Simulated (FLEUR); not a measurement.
# Collinear magnetic orders of FeBiO3 with FLEUR, part 2 of 3

A self-consistent run ends on one state, which hangs on the start. Several orders of FeBiO3 are started in FLEUR and their energies compared.

FLEUR MaX-R8.1; PBE with U = 4.5 eV on Fe d; all-electron FLAPW, Dirac cores, scalar-relativistic bands.

So far. Step 2 (Start 1: ferro ++): After 21 cycles the largest moment stands at 4.29 μB.

**3. Order 2, typed as antiferro +-**

An opposed order shows whether neighbours prefer unlike signs.

Input file inp.xml:

```
<?xml version="1.0" encoding="UTF-8" standalone="no"?>
<fleurInput fleurInputVersion="0.39">
   <comment>
      FeBiO3
   </comment>
   <calculationSetup>
      <cutoffs Kmax="4.4" Gmax="13.2" GmaxXC="13.2" numbands="0"/>
      <scfLoop itmax="120" minDistance="0.0001" maxIterBroyd="15" imix="Anderson" alpha="0.05" precondParam="0.0" spinf="2.0" sdNocoIR="T"/>
      <coreElectrons ctail="T" frcor="F" kcrel="0" coretail_lmax="0"/>
      <xcFunctional name="pbe" relativisticCorrections="F"/>
      <magnetism jspins="2"/>
      <soc l_soc="F" theta="0.0" phi="0.0" spav="F"/>
      <expertModes spex="0" secvar="F"/>
      <geometryOptimization l_f="F" forcealpha="1.0" forcemix="BFGS" epsdisp="0.00001" epsforce="0.00001"/>
      <ldaU l_linMix="F" mixParam="0.05" spinf="1.0"/>
   </calculationSetup>
   <cell>
      <bzIntegration valenceElectrons="98.0" mode="hist" fermiSmearingEnergy="0.00183747">
         <kPointListSelection listName="default-1"/>
         <xi:include xmlns:xi="http://www.w3.org/2001/XInclude" href="kpts.xml"> </xi:include>
      </bzIntegration>
      <xi:include xmlns:xi="http://www.w3.org/2001/XInclude" href="sym.xml"> </xi:include>
      <bulkLattice scale="1.0">
         <bravaisMatrix>
            <row-1>    5.2795168469074802     3.0481304728061547     8.7349440565275120</row-1>
            <row-2>   -5.2795168469074802     3.0481304728061547     8.7349440565275120</row-2>
            <row-3>    0.0000000000000000    -6.0962609454800285     8.7349440565842045</row-3>
         </bravaisMatrix>
      </bulkLattice>
   </cell>
   <atomSpecies>
      <species name="Iron (Fe) 4.001" element="Fe" atomicNumber="26">
         <mtSphere radius="2.28" gridPoints="753" logIncrement="0.016"/>
         <atomicCutoffs lmax="8" lnonsphr="6"/>
         <electronConfig flipSpins="F">
            <coreConfig>(1s1/2) (2s1/2) (2p1/2) (2p3/2)</coreConfig>
            <valenceConfig>(3s1/2) (3p1/2) (3p3/2) (4s1/2) (3d3/2) (3d5/2)</valenceConfig>
            <stateOccupation state="(3d3/2)" spinUp="2.0" spinDown="0.4"/>
            <stateOccupation state="(3d5/2)" spinUp="3.0" spinDown="0.6"/>
         </electronConfig>
         <energyParameters s="4" p="4" d="3" f="4"/>
         <ldaU l="2" U="4.5" J="0.0" l_amf="F"/>
         <lo type="SCLO" l="0" n="3" eDeriv="0"/>
         <lo type="SCLO" l="1" n="3" eDeriv="0"/>
      </species>
      <species name="Iron (Fe) -4.001" element="Fe" atomicNumber="26">
         <mtSphere radius="2.28" gridPoints="753" logIncrement="0.016"/>
         <atomicCutoffs lmax="8" lnonsphr="6"/>
         <electronConfig flipSpins="F">
            <coreConfig>(1s1/2) (2s1/2) (2p1/2) (2p3/2)</coreConfig>
            <valenceConfig>(3s1/2) (3p1/2) (3p3/2) (4s1/2) (3d3/2) (3d5/2)</valenceConfig>
            <stateOccupation state="(3d3/2)" spinUp="0.4" spinDown="2.0"/>
            <stateOccupation state="(3d5/2)" spinUp="0.6" spinDown="3.0"/>
         </electronConfig>
         <energyParameters s="4" p="4" d="3" f="4"/>
         <ldaU l="2" U="4.5" J="0.0" l_amf="F"/>
         <lo type="SCLO" l="0" n="3" eDeriv="0"/>
         <lo type="SCLO" l="1" n="3" eDeriv="0"/>
      </species>
      <species name="Bismuth (Bi)" element="Bi" atomicNumber="83">
         <mtSphere radius="2.8" gridPoints="925" logIncrement="0.015"/>
         <atomicCutoffs lmax="10" lnonsphr="8"/>
         <electronConfig flipSpins="F">
            <coreConfig>(1s1/2) (2s1/2) (2p1/2) (2p3/2) (3s1/2) (3p1/2) (3p3/2) (4s1/2) (3d3/2) (3d5/2) (4p1/2) (4p3/2) (5s1/2) (4d3/2) (4d5/2) (5p1/2) (5p3/2) (4f5/2) (4f7/2)</coreConfig>
            <valenceConfig>(6s1/2) (5d3/2) (5d5/2) (6p1/2) (6p3/2)</valenceConfig>
            <stateOccupation state="(6p1/2)" spinUp="0.500000" spinDown="0.500000"/>
            <stateOccupation state="(6p3/2)" spinUp="1.000000" spinDown="1.000000"/>
         </electronConfig>
         <energyParameters s="6" p="6" d="6" f="5"/>
         <lo type="SCLO" l="2" n="5" eDeriv="0"/>
      </species>
      <species name="Oxygen (O)" element="O" atomicNumber="8">
         <mtSphere radius="1.29" gridPoints="427" logIncrement="0.024"/>
         <atomicCutoffs lmax="6" lnonsphr="4"/>
         <electronConfig flipSpins="F">
            <coreConfig>(1s1/2)</coreConfig>
            <valenceConfig>(2s1/2) (2p1/2) (2p3/2)</valenceConfig>
            <stateOccupation state="(2p1/2)" spinUp="0.666667" spinDown="0.666667"/>
            <stateOccupation state="(2p3/2)" spinUp="1.333333" spinDown="1.333333"/>
         </electronConfig>
         <energyParameters s="2" p="2" d="3" f="4"/>
      </species>
   </atomSpecies>
   <atomGroups>
      <atomGroup species="Iron (Fe) 4.001">
         <relPos label="                   1">.2212000000 .2212000000 .2212000000</relPos>
         <force calculate="T" relaxXYZ="TTT"/>
      </atomGroup>
      <atomGroup species="Iron (Fe) -4.001">
         <relPos label="                   2">-.2788000000 -.2788000000 -.2788000000</relPos>
         <force calculate="T" relaxXYZ="TTT"/>
      </atomGroup>
      <atomGroup species="Bismuth (Bi)">
         <relPos label="                   3">.0000000000 .0000000000 .0000000000</relPos>
         <force calculate="T" relaxXYZ="TTT"/>
      </atomGroup>
      <atomGroup species="Bismuth (Bi)">
         <relPos label="                   4">1.000/2.000 1.000/2.000 1.000/2.000</relPos>
         <force calculate="T" relaxXYZ="TTT"/>
      </atomGroup>
      <atomGroup species="Oxygen (O)">
         <relPos label="                   5">.3973000000 -.4767000000 -.0577000000</relPos>
         <relPos label="                   6">-.0577000000 .3973000000 -.4767000000</relPos>
         <relPos label="                   7">-.4767000000 -.0577000000 .3973000000</relPos>
         <force calculate="T" relaxXYZ="TTT"/>
      </atomGroup>
      <atomGroup species="Oxygen (O)">
         <relPos label="                   8">.4423000000 .0233000000 -.1027000000</relPos>
         <relPos label="                   9">.0233000000 -.1027000000 .4423000000</relPos>
         <relPos label="                  10">-.1027000000 .4423000000 .0233000000</relPos>
         <force calculate="T" relaxXYZ="TTT"/>
      </atomGroup>
   </atomGroups>
   <output dos="F" band="F" slice="F">
      <bandDOS minEnergy="-.5*Htr" maxEnergy="0.5*Htr" sigma="0.015" storeEVData="T"/>
      <plotting iplot="0" polar="F">
         <plot TwoD="T" vec1="  1.0  0.0  0.0" vec2="  0.0  1.0  0.0" vec3="  0.0  0.0  1.0" zero="  0.0  0.0  0.0" file="plot"/>
      </plotting>
      <moessbauerParams electricFieldGradient="F" isomerShift="F" coreHyperfine="F" valenceHyperfine="F"/>
   </output>
</fleurInput>
```

Input file crystal.txt:

```
FeBiO3
&input film=F cartesian=F /
2.79380000000  1.61300118209  4.62233333329
-2.79380000000  1.61300118209  4.62233333329
0.00000000000  -3.22600236411  4.62233333332
1.8897261246
1.0 1.0 1.0

10
26 0.22120000000  0.22120000000  0.22120000000 : 4.001
26 0.72120000000  0.72120000000  0.72120000000 : -4.001
83 0.00000000000  0.00000000000  0.00000000000
83 0.50000000000  0.50000000000  0.50000000000
8 0.39730000000  0.52330000000  0.94230000000
8 0.94230000000  0.39730000000  0.52330000000
8 0.52330000000  0.94230000000  0.39730000000
8 0.44230000000  0.02330000000  0.89730000000
8 0.02330000000  0.89730000000  0.44230000000
8 0.89730000000  0.44230000000  0.02330000000

&kpt div1=8 div2=8 div3=8 gamma=T /
```

Command:

```console
> OMP_NUM_THREADS=1 inpgen -f crystal.txt > inpgen.log  # inp.xml is then edited as shown
> OMP_NUM_THREADS=1 mpirun -n 4 fleur_MPI > fleur.log
```

Log:

```text
[banner, memory and clock lines left out]
Welcome to FLEUR        (www.flapw.de)
      MaX-Release 8.1          (www.max-centre.eu)

 ========== k-point set info ==========
 Selected k-point list: default-1
 k-point list type: mesh
 0 x 0 x 0
 Number of k points: 92

 ------------Calculation Setup---------------------------
 Number of PE/node        :            4
 Number of OMP-threads    :            1
 k-points in parallel     :            4
 pe's per k-point         :            1
 No of k-point loops      :           23
 Eigenvalue solver        :       lapack
 Number of basis functions:         1345
 Approximate size of matrices (H+S) per k-point:         0.054 GB
 no density matrix found ... skipping LDA+U
 Reset of history
 Iteration:     1   Distance:      26.89368766 me/bohr^3
 Iteration:     2   Distance:      23.58518506 me/bohr^3
 Iteration:     3   Distance:      19.72815105 me/bohr^3
 Iteration:     4   Distance:       9.24703567 me/bohr^3
 Iteration:     5   Distance:       8.95704847 me/bohr^3
 Iteration:     6   Distance:       5.29604360 me/bohr^3
 Iteration:     7   Distance:       3.54827027 me/bohr^3
 Iteration:     8   Distance:       0.99929527 me/bohr^3
 Iteration:     9   Distance:       1.31058197 me/bohr^3
 Iteration:    10   Distance:       0.48894883 me/bohr^3
 Iteration:    11   Distance:       0.33967791 me/bohr^3
 Iteration:    12   Distance:       0.08337399 me/bohr^3
 Iteration:    13   Distance:       0.02960634 me/bohr^3
 Iteration:    14   Distance:       0.02527394 me/bohr^3
 Iteration:    15   Distance:       0.01564538 me/bohr^3
 Iteration:    16   Distance:       0.00513688 me/bohr^3
 Iteration:    17   Distance:       0.00492554 me/bohr^3
 Iteration:    18   Distance:       0.00308743 me/bohr^3
 Iteration:    19   Distance:       0.00161121 me/bohr^3
 Iteration:    20   Distance:       0.00095122 me/bohr^3
 Iteration:    21   Distance:       0.00035116 me/bohr^3
 Iteration:    22   Distance:       0.00024611 me/bohr^3
 Iteration:    23   Distance:       0.00012941 me/bohr^3
 Iteration:    24   Distance:       0.00004174 me/bohr^3

 ********************************************************************
 Run finished successfully
 Stop message:
   all done
 ********************************************************************

--- out.xml (last complete iteration) ---
<iteration numberForCurrentRun="   24" overallNumber="   24">
         [... left out ...]
         <bandgap value="2.4925407177" units="eV"/>
         <sumValenceSingleParticleEnergies value="-20.2012327470" units="Htr"/>
         <FermiEnergy value="0.4820304281" units="Htr"/>
         <valenceDensity>
            <mtCharges spin="1">
               <mtCharge atomType="1" total="9.3255120" s="1.1608033" p="3.2039124" d="4.9015796" f="0.0428300"/>
               <mtCharge atomType="2" total="5.1753043" s="1.1484596" p="3.1917955" d="0.7738619" f="0.0443598"/>
               <mtCharge atomType="3" total="6.5257353" s="0.8648274" p="0.5069068" d="5.0657306" f="0.0625467"/>
               <mtCharge atomType="4" total="6.5308930" s="0.8637815" p="0.5125783" d="5.0653064" f="0.0629998"/>
               <mtCharge atomType="5" total="2.0442508" s="0.6429919" p="1.3994941" d="0.0015660" f="0.0001648"/>
               <mtCharge atomType="6" total="2.0059738" s="0.6413043" p="1.3632506" d="0.0012745" f="0.0001207"/>
            </mtCharges>
            <mtCharges spin="2">
               <mtCharge atomType="1" total="5.1752711" s="1.1484431" p="3.1917739" d="0.7738623" f="0.0443614"/>
               <mtCharge atomType="2" total="9.3255039" s="1.1608055" p="3.2039162" d="4.9015680" f="0.0428286"/>
               <mtCharge atomType="3" total="6.5309099" s="0.8637826" p="0.5125892" d="5.0653090" f="0.0630016"/>
               <mtCharge atomType="4" total="6.5257234" s="0.8648266" p="0.5068998" d="5.0657286" f="0.0625451"/>
               <mtCharge atomType="5" total="2.0059857" s="0.6413048" p="1.3632619" d="0.0012745" f="0.0001207"/>
               <mtCharge atomType="6" total="2.0442638" s="0.6429927" p="1.3995063" d="0.0015659" f="0.0001648"/>
            </mtCharges>
            <spinDependentCharge spin="1" total="49.0000000" interstitial="9.2918815" mtSpheres="39.7081185"/>
            <spinDependentCharge spin="2" total="49.0000000" interstitial="9.2918433" mtSpheres="39.7081567"/>
            <totalCharge value="98.0000000000"/>
         </valenceDensity>
         [... left out ...]
         <magneticMomentsInMTSpheres units="muBohr">
            <globalMagMoment atomType="1" vec="0.00000   0.00000   4.15024"/>
            <localMagMoment atomType="1" vec="0.00000   0.00000   4.15024"/>
            <globalMagMoment atomType="2" vec="0.00000   0.00000  -4.15020"/>
            <localMagMoment atomType="2" vec="0.00000   0.00000  -4.15020"/>
            <globalMagMoment atomType="3" vec="0.00000   0.00000  -0.00517"/>
            <localMagMoment atomType="3" vec="0.00000   0.00000  -0.00517"/>
            <globalMagMoment atomType="4" vec="0.00000   0.00000   0.00517"/>
            <localMagMoment atomType="4" vec="0.00000   0.00000   0.00517"/>
            <globalMagMoment atomType="5" vec="0.00000   0.00000   0.03827"/>
            <localMagMoment atomType="5" vec="0.00000   0.00000   0.03827"/>
            <globalMagMoment atomType="6" vec="0.00000   0.00000  -0.03829"/>
            <localMagMoment atomType="6" vec="0.00000   0.00000  -0.03829"/>
         </magneticMomentsInMTSpheres>
         [... left out ...]
         <totalEnergy value="   -46160.0140845783" units="Htr">
            <sumOfEigenvalues value="   -28379.8861755724">
               <coreElectrons value="-28359.6849428255"/>
               <valenceElectrons value="-20.2012327470"/>
            </sumOfEigenvalues>
            <densityCoulombPotentialIntegral value="-80648.6315534521"/>
            <densityEffectivePotentialIntegral value="-81903.6955419915"/>
            <chargeDenXCDenIntegral value="-960.6709321602"/>
            <FockExchangeEnergyValence value="0.0000000000"/>
            <FockExchangeEnergyCore value="0.0000000000"/>
         [... left out ...]
            <dftUCorrection value="-0.8207533934"/>
            <tkbTimesEntropy value="0.0000000000"/>
            <freeEnergy value="-46160.0140845783"/>
            <extrapolationTo0K value="-46160.0140845783"/>
         </totalEnergy>
         [... left out ...]
         <ldaUDensityMatrixConvergence>
            <distance spin="1" distance="0.000001"/>
            <distance spin="2" distance="0.000001"/>
         </ldaUDensityMatrixConvergence>
         <densityConvergence units="me/bohr^3">
            <chargeDensity spin="1" distance="0.0000259395"/>
            <chargeDensity spin="2" distance="0.0000249568"/>
            <overallChargeDensity distance="0.0000417379"/>
            <spinDensity distance="0.0000291435"/>
         </densityConvergence>
      </iteration>
```

Elapsed: 19 min, on 4 MPI ranks of Intel Xeon 6975P-C (Granite Rapids), shared host; peak memory 1.2 GiB; 77 min of CPU time.

Spin moment in the muffin-tin sphere by atom:

```tsv
atom	spin moment in the muffin-tin sphere (μB)
Fe1	4.15
Fe2	-4.15
Bi3	-0.01
Bi4	0.01
O5	0.04
O6	0.04
O7	0.04
O8	-0.04
O9	-0.04
O10	-0.04
```

This step gave:

```
free energy                                                       : -1256077.9724 eV
program's band gap on this mesh (in a metal only a level spacing) : 2.493 eV
magnetization                                                     : 0 μB
final state                                                       : antiferromagnetic
```

It lies 233 meV a seeded atom under the first start, and its largest moment is 4.15 μB against 4.29 μB.

**4. Energies of the orders**

Free energies are divided by the number of seeded atoms.

Orders:

```tsv
start	final state	typed order kept	energy over the lowest (meV a seeded atom)	largest sphere moment (μB)	net moment (μB a primitive cell)	mesh matched	CPU time (s)
ferro ++	ferromagnetic	yes	233.4	4.285	10	yes	2884
antiferro +-	antiferromagnetic	yes	0	4.15	0	yes	4624
```

(Continued in part 3 of 3.)

[Logs and program files are shortened in this print: banners, set-up blocks, solver, clock and traceback lines can be left out without a mark of their own.]

[Logs are printed without paths, hosts, clocks, repeated set-up lines and the standing remarks that a program may print on its own settings, such as how far it seeks lower states.]

[Hosts, paths, dates, database ids (printed as entryN), source tags and the programs' standing remarks are cut or masked in the printed files.]

[Where a cell is said to come from a database of computed structures, the database is the Materials Project.]
